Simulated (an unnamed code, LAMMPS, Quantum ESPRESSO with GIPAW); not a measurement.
# 29Si and 17O NMR of a model of silicate glass, part 2 of 3

LAMMPS, the unnamed code and Quantum ESPRESSO with GIPAW; PBE.

So far: Making the glass; Relaxing the model.

**3. Field gradients**

Quadrupolar couplings follow from the ground-state density, with its shape near the nuclei restored by PAW, so they come from a single point.

This step: DFT, PBE, plane waves, PAW, scalar-relativistic, field gradients; PAW set soft_1, on the relaxed atoms.

File input.yaml:

```yaml
crystal:
  lattice:
    - [8.20993745, 0.15354425, 0.00023114]
    - [0.15354425, 8.4796992, -0.21439123]
    - [0.00023114, -0.21439123, 7.98245639]
  atoms:
    - { symbol: Si, position: [0.20467542, 0.58161909, 0.8370629] }
    - { symbol: Si, position: [0.95616316, 0.35833104, 0.91120571] }
[... 33 atom lines left out ...]
    - { symbol: O, position: [0.40274204, 0.80108341, 0.22496003] }
    - { symbol: O, position: [0.25514992, 0.75181506, 0.92503455] }
    - { symbol: O, position: [0.49447356, 0.52895992, 0.09871115] }
    - { symbol: O, position: [0.94738583, 0.71792049, 0.3955906] }
    - { symbol: O, position: [0.06510569, 0.51351362, 0.96125555] }
    - { symbol: O, position: [0.19077232, 0.88183597, 0.50955103] }
  symmetry: { detect: false }
kpoints:
  mp_grid: { grid: [2, 2, 2] }
scf:
  occupations: { method: fixed }
hamiltonian:
  xc: pbe
  pseudopotentials: { kind: paw, frozen_core: stored, paw: { folder: soft_1 } }
output:
  forces: true
  stress: true
  efg: { quadrupole_moments_barn: { Ca: -0.0408, O: -0.02558 } }
  write_density: true
  write_potential: true
  elf: true
  volumetric_format: npy
```

The run is started by

```console
dft run input.yaml --threads 4 --pin off --max-ram 14336MiB --backend cpu --events-out ev --progress --plain --runs-dir out
```

Output:

```text
[... set-up, SCF cycles and energies left out ...]
--- PAW observables at the nuclei: V_zz in 10²¹ V/m², potentials from the cell's mean, atoms counted from 1 ---
  atom   1  Si V_zz =    -3.311831   η = 0.6858   by run symmetry: not_imposed
            electrostatic potential = -1355.244112 V   contact ρ = none
  atom   2  Si V_zz =    -2.274625   η = 0.7057   by run symmetry: not_imposed
            electrostatic potential = -1355.399513 V   contact ρ = none
  atom   3  Si V_zz =    +1.407342   η = 0.6156   by run symmetry: not_imposed
            electrostatic potential = -1354.609330 V   contact ρ = none
  atom   4  Si V_zz =    +0.684577   η = 0.7450   by run symmetry: not_imposed
            electrostatic potential = -1354.476230 V   contact ρ = none
  atom   5  Si V_zz =    -5.355905   η = 0.5048   by run symmetry: not_imposed
            electrostatic potential = -1356.488755 V   contact ρ = none
  atom   6  Si V_zz =    +1.663737   η = 0.6434   by run symmetry: not_imposed
            electrostatic potential = -1354.635243 V   contact ρ = none
  atom   7  Si V_zz =    -5.429576   η = 0.4815   by run symmetry: not_imposed
            electrostatic potential = -1355.408866 V   contact ρ = none
  atom   8  Si V_zz =    -3.392971   η = 0.5347   by run symmetry: not_imposed
            electrostatic potential = -1355.412709 V   contact ρ = none
  atom   9  Si V_zz =    -4.847341   η = 0.3392   by run symmetry: not_imposed
            electrostatic potential = -1355.966986 V   contact ρ = none
  atom  10  Si V_zz =    -2.738150   η = 0.7341   by run symmetry: not_imposed
            electrostatic potential = -1355.872295 V   contact ρ = none
  atom  11  Si V_zz =    +0.986004   η = 0.2901   by run symmetry: not_imposed
            electrostatic potential = -1354.885901 V   contact ρ = none
  atom  12  Ca V_zz =    -8.006229   η = 0.8786   by run symmetry: not_imposed   C_q = +7.8985 MHz
            electrostatic potential = -2212.525787 V   contact ρ = none
  atom  13  Ca V_zz =    -4.350372   η = 0.8152   by run symmetry: not_imposed   C_q = +4.2918 MHz
            electrostatic potential = -2212.580098 V   contact ρ = none
  atom  14  Ca V_zz =    -4.907784   η = 0.2055   by run symmetry: not_imposed   C_q = +4.8417 MHz
            electrostatic potential = -2213.323764 V   contact ρ = none
  atom  15  Ca V_zz =    +7.189610   η = 0.6636   by run symmetry: not_imposed   C_q = -7.0928 MHz
            electrostatic potential = -2212.556277 V   contact ρ = none
  atom  16  O  V_zz =    +8.059525   η = 0.7363   by run symmetry: not_imposed   C_q = -4.9850 MHz
            electrostatic potential = -619.311462 V   contact ρ = none
  atom  17  O  V_zz =    +9.443787   η = 0.2749   by run symmetry: not_imposed   C_q = -5.8412 MHz
            electrostatic potential = -619.190614 V   contact ρ = none
  atom  18  O  V_zz =    +8.630821   η = 0.5932   by run symmetry: not_imposed   C_q = -5.3383 MHz
            electrostatic potential = -620.130085 V   contact ρ = none
  atom  19  O  V_zz =    +8.513912   η = 0.5392   by run symmetry: not_imposed   C_q = -5.2660 MHz
            electrostatic potential = -619.613760 V   contact ρ = none
  atom  20  O  V_zz =    +5.676587   η = 0.0561   by run symmetry: not_imposed   C_q = -3.5111 MHz
            electrostatic potential = -620.953184 V   contact ρ = none
  atom  21  O  V_zz =    +9.041180   η = 0.6754   by run symmetry: not_imposed   C_q = -5.5922 MHz
            electrostatic potential = -619.482285 V   contact ρ = none
  atom  22  O  V_zz =    +5.313172   η = 0.1452   by run symmetry: not_imposed   C_q = -3.2863 MHz
            electrostatic potential = -620.579395 V   contact ρ = none
  atom  23  O  V_zz =    +5.347954   η = 0.2884   by run symmetry: not_imposed   C_q = -3.3078 MHz
            electrostatic potential = -622.064752 V   contact ρ = none
  atom  24  O  V_zz =    +4.936789   η = 0.1825   by run symmetry: not_imposed   C_q = -3.0535 MHz
            electrostatic potential = -621.297725 V   contact ρ = none
  atom  25  O  V_zz =   +10.076955   η = 0.2640   by run symmetry: not_imposed   C_q = -6.2328 MHz
[...]
atom  26  O  V_zz =    +9.240399   η = 0.6206   by run symmetry: not_imposed   C_q = -5.7154 MHz
[...]
atom  27  O  V_zz =   +10.838420   η = 0.1349   by run symmetry: not_imposed   C_q = -6.7038 MHz
[...]
atom  28  O  V_zz =    +4.117625   η = 0.8245   by run symmetry: not_imposed   C_q = -2.5468 MHz
[...]
atom  29  O  V_zz =    +5.985012   η = 0.3794   by run symmetry: not_imposed   C_q = -3.7019 MHz
[...]
atom  30  O  V_zz =    +8.772718   η = 0.4226   by run symmetry: not_imposed   C_q = -5.4261 MHz
[...]
atom  31  O  V_zz =    +9.786379   η = 0.1119   by run symmetry: not_imposed   C_q = -6.0531 MHz
[...]
atom  32  O  V_zz =   +11.401620   η = 0.1023   by run symmetry: not_imposed   C_q = -7.0521 MHz
[...]
atom  33  O  V_zz =    +4.860847   η = 0.3664   by run symmetry: not_imposed   C_q = -3.0065 MHz
[...]
atom  34  O  V_zz =    +5.533308   η = 0.5387   by run symmetry: not_imposed   C_q = -3.4225 MHz
            electrostatic potential = -621.420661 V   contact ρ = none
  atom  35  O  V_zz =    +8.522387   η = 0.5999   by run symmetry: not_imposed   C_q = -5.2713 MHz
            electrostatic potential = -619.250768 V   contact ρ = none
  atom  36  O  V_zz =    +9.614201   η = 0.1719   by run symmetry: not_imposed   C_q = -5.9466 MHz
            electrostatic potential = -619.722560 V   contact ρ = none
  atom  37  O  V_zz =   +11.104197   η = 0.1048   by run symmetry: not_imposed   C_q = -6.8682 MHz
            electrostatic potential = -619.419487 V   contact ρ = none
  atom  38  O  V_zz =    +9.452427   η = 0.7170   by run symmetry: not_imposed   C_q = -5.8465 MHz
            electrostatic potential = -619.346374 V   contact ρ = none
  atom  39  O  V_zz =    +9.637358   η = 0.3378   by run symmetry: not_imposed   C_q = -5.9609 MHz
            electrostatic potential = -619.026528 V   contact ρ = none
  atom  40  O  V_zz =    +8.487443   η = 0.3307   by run symmetry: not_imposed   C_q = -5.2497 MHz
            electrostatic potential = -619.780201 V   contact ρ = none
  atom  41  O  V_zz =    +9.276288   η = 0.4120   by run symmetry: not_imposed   C_q = -5.7376 MHz
            electrostatic potential = -619.255251 V   contact ρ = none
--- Band table (eV; the first three rows and the last of 8) ---
[...]
```

The job ended after 29 s (4 threads of Arm Neoverse V1, shared host; peak memory 2.1 GiB).

The largest coupling is 7.9 MHz, on Ca12 (Ca[6]).

**4. The SCF step for GIPAW**

gipaw.x reads the ground state of pw.x, so the SCF is repeated there with files that carry the core reconstruction and a tight threshold. One k-point at (¼, ¼, ¼) stands for the zone, which converges faster than Γ at the same cost.

A patched development version of Quantum ESPRESSO. The PAW files were made with ld1.x from the pslibrary 1.0.0 recipes, with GIPAW reconstruction switched on.

File scf.in:

```
&control
  calculation = 'scf'
  prefix = 'x'
  outdir = './tmp/'
  pseudo_dir = './'
/
&system
  ibrav = 0
  nat = 41
  ntyp = 3
  ecutwfc = 50
  ecutrho = 330
  nbnd = 120
  nosym = .true.
/
&electrons
  conv_thr = 1.0d-09
  mixing_beta = 0.7
  electron_maxstep = 100
/
ATOMIC_SPECIES
  Si 28.085 Si.pbe-n-kjpaw_psl.1.0.0-gipaw.UPF
  Ca 40.078 Ca.pbe-spn-kjpaw_psl.1.0.0-gipaw.UPF
  O 15.999 O.pbe-n-kjpaw_psl.1.0.0-gipaw.UPF
CELL_PARAMETERS angstrom
  8.20993745 0.15354425 0.00023114
  0.15354425 8.47969920 -0.21439123
  0.00023114 -0.21439123 7.98245639
ATOMIC_POSITIONS crystal
  Si 0.20467542 0.58161909 0.83706290
  Si 0.95616316 0.35833104 0.91120571
  Si 0.66556703 0.57630663 0.00761879
  Si 0.13116790 0.70222512 0.47658260
  Si 0.60753455 0.12524220 0.35766337
  Si 0.84774705 0.82636649 0.25609399
  Si 0.43987241 0.62013471 0.28495836
  Si 0.06947937 0.09790148 0.17211833
  Si 0.61851041 0.85159622 0.78891017
  Si 0.35062622 0.98321991 0.58031329
  Si 0.35068321 0.87672664 0.04865262
  Ca 0.43850520 0.23077079 0.95557621
  Ca 0.23387603 0.32020204 0.54837963
  Ca 0.91542094 0.07568789 0.58688103
  Ca 0.74326841 0.47420335 0.58560739
  O 0.64192898 0.65853240 0.82593147
  O 0.10900389 0.61721643 0.65409935
  O 0.42183570 0.08564723 0.42940613
  O 0.51471024 0.93215849 0.95333344
  O 0.34105621 0.44612511 0.78994587
  O 0.25287129 0.04577773 0.09113416
  O 0.97149747 0.31694640 0.71178562
  O 0.58357071 0.19759087 0.18096814
  O 0.69376346 0.22881376 0.50811539
  O 0.72461896 0.95235950 0.35681259
  O 0.25282653 0.57829850 0.36054617
  O -0.00111796 0.21519094 0.03083340
  O 0.28715963 0.11321200 0.72034192
  O 0.07007833 0.17933415 0.35752531
  O 0.48513324 0.85145137 0.63594813
  O 0.97864260 0.92703949 0.15772815
  O 0.76331208 0.69811567 0.12972866
  O 0.78318956 0.93316583 0.75778255
  O 0.57192399 0.58191114 0.42015060
  O 0.76114845 0.41094990 0.94844465
  O 0.40274204 0.80108341 0.22496003
  O 0.25514992 0.75181506 0.92503455
  O 0.49447356 0.52895992 0.09871115
  O 0.94738583 0.71792049 0.39559060
  O 0.06510569 0.51351362 0.96125555
  O 0.19077232 0.88183597 0.50955103
K_POINTS crystal
  1
  0.25 0.25 0.25 1
```

The run is started by

```console
mpirun -np 4 pw.x -in scf.in > scf.out
```

Output:

```text
bravais-lattice index     =            0
     lattice parameter (alat)  =      15.5172  a.u.
     unit-cell volume          =    3746.3749 (a.u.)^3
     number of atoms/cell      =           41
     number of atomic types    =            3
     number of electrons       =       240.00
     number of Kohn-Sham states=          120
     kinetic-energy cutoff     =      50.0000  Ry
     charge density cutoff     =     330.0000  Ry
     scf convergence threshold =      1.0E-09
     mixing beta               =       0.7000
     number of iterations used =            8  plain     mixing
     Exchange-correlation= SLA-PW-PBX-PBC
                           (   1   4   3   4   0   0   0)
[...]
Si                4.00    28.08500     Si( 1.00)
     Ca               10.00    40.07800     Ca( 1.00)
     O                 6.00    15.99900     O ( 1.00)

     No symmetry found
[...]
number of k points=     1
[...]
Dense  grid:   379401 G-vectors     FFT dimensions: (  90,  96,  90)

     Smooth grid:   178883 G-vectors     FFT dimensions: (  72,  75,  72)

     Check: negative core charge=   -0.000003

     Initial potential from superposition of free atoms

     starting charge     239.9744, renormalised to     240.0000
     Starting wfcs are  180 randomized atomic wfcs

     Self-consistent Calculation

     iteration #  1     ecut=    50.00 Ry     beta= 0.70
     Davidson diagonalization with overlap
     ethr =  1.00E-02,  avg # of iterations =  2.0

     total energy              =   -2126.47252296 Ry
     estimated scf accuracy    <      13.70915061 Ry

     iteration #  2     ecut=    50.00 Ry     beta= 0.70
     Davidson diagonalization with overlap
     ethr =  5.71E-03,  avg # of iterations =  8.0

     total energy              =   -2133.76327730 Ry
     estimated scf accuracy    <      10.81472405 Ry

     iteration #  3     ecut=    50.00 Ry     beta= 0.70
     Davidson diagonalization with overlap
     ethr =  4.51E-03,  avg # of iterations =  2.0

     total energy              =   -2133.15884822 Ry
     estimated scf accuracy    <       2.72592835 Ry

     iteration #  4     ecut=    50.00 Ry     beta= 0.70
     Davidson diagonalization with overlap
     ethr =  1.14E-03,  avg # of iterations =  7.0

     total energy              =   -2136.74535141 Ry
     estimated scf accuracy    <       3.08375657 Ry

     iteration #  5     ecut=    50.00 Ry     beta= 0.70
     Davidson diagonalization with overlap
     ethr =  1.14E-03,  avg # of iterations =  1.0

     total energy              =   -2136.46084936 Ry
     estimated scf accuracy    <       2.85144821 Ry

     iteration #  6     ecut=    50.00 Ry     beta= 0.70
     Davidson diagonalization with overlap
     ethr =  1.14E-03,  avg # of iterations =  1.0

     total energy              =   -2134.72642979 Ry
     estimated scf accuracy    <       2.22503542 Ry

[...]
total energy              =   -2135.98253836 Ry
[...]
iteration # 41     ecut=    50.00 Ry     beta= 0.70
     Davidson diagonalization with overlap
     ethr =  7.83E-13,  avg # of iterations = 10.0

     total energy              =   -2135.98253836 Ry
     estimated scf accuracy    <          8.0E-09 Ry

     iteration # 42     ecut=    50.00 Ry     beta= 0.70
     Davidson diagonalization with overlap
     ethr =  7.83E-13,  avg # of iterations =  4.0

     total energy              =   -2135.98253836 Ry
     estimated scf accuracy    <          4.4E-09 Ry

     iteration # 43     ecut=    50.00 Ry     beta= 0.70
     Davidson diagonalization with overlap
     ethr =  7.83E-13,  avg # of iterations =  6.0

     End of self-consistent calculation
     [one-electron energies left out]

!    total energy              =   -2135.98253836 Ry
     total all-electron energy =    -15741.890186 Ry
     estimated scf accuracy    <          6.0E-11 Ry

     The total energy is the sum of the following terms:
     one-electron contribution =    -567.78565080 Ry
     hartree contribution      =     414.41199169 Ry
     xc contribution           =    -315.07503120 Ry
     ewald contribution        =    -787.36784477 Ry
     one-center paw contrib.   =    -880.16600328 Ry

     convergence has been achieved in  43 iterations
[...]
JOB DONE.
```

(Part 2 of 3 ends here.)

[Banner, clock, file and message-heading lines were taken out of the pw.x and gipaw.x logs.]

[Logs are printed without paths, hosts, clocks, repeated set-up lines and the standing remarks that a program may print on its own settings, such as how far it seeks lower states.]

[Hosts, paths, dates, database ids (printed as entryN), source tags and the programs' standing remarks are cut or masked in the printed files.]

[Where a shifted k mesh is named, it is that of the shielding runs; field gradients and relaxations by the unnamed code can have run on the unshifted mesh.]

[This study's Quantum ESPRESSO runs used a patched development version (8.0dev).]
